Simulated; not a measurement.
# Calculated records

1T-PbBrI bilayer (like faces together) in a perpendicular field. The cell holds 6 atoms: 2 I, 2 Pb and 2 Br. Its edges and angles: a = 4.485 Å, b = 4.485 Å, c = 27.988 Å, α = 90.0°, β = 90.0°, γ = 120.0°. Regions: layer 1: 1T-PbBrI, 3 atoms (1 I, 1 Pb and 1 Br); layer 2: 1T-PbBrI, 3 atoms (1 I, 1 Pb and 1 Br). Vacuum lies along c. The calculation used plane-wave DFT, PBE-D4, built-in PAW (and 1 further level or step), with cutoff 420 eV, 12×12×1 k-mesh, smearing width 0.02585 eV, 2 layers, stack 1T-PbBrI bilayer (like faces together) in one of its runs. The gap without field is 2.67 eV. The ionisation energy, upper face is 6.53 eV, the electron affinity, upper face is 3.86 eV and the step between the vacuum levels is 0.0456 eV. The equivalent conductor thickness, atoms held is 10.4 Å. It took 8 runs, 5.2 min in all on 4 threads of Intel Xeon Platinum 8559C (Emerald Rapids), shared host (the runs of this entry). The induced dipole equals that of a perfect conductor 10.37 Å thick, while the outer atoms lie 9.99 Å apart; an out-of-plane ε follows only once a thickness t is chosen, by 1 − 1/ε = 10.37 Å / t. The two faces differ: the vacuum level above lies 0.05 eV higher than the one below. The program's warnings: xc potential rough in thin density. Semilocal functionals give gaps that are too small, and excitons are not included. Spin-orbit coupling is left out, which matters for the bands of elements this heavy.

[Hosts, paths, dates, database ids (printed as entryN), source tags and the programs' standing remarks are cut or masked in the printed files.]

[Maps of the electrostatic potential energy from the program leave out the sawtooth potential of an applied field or a dipole correction, so their vacuum need not be flat; planar profiles and work functions include it.]
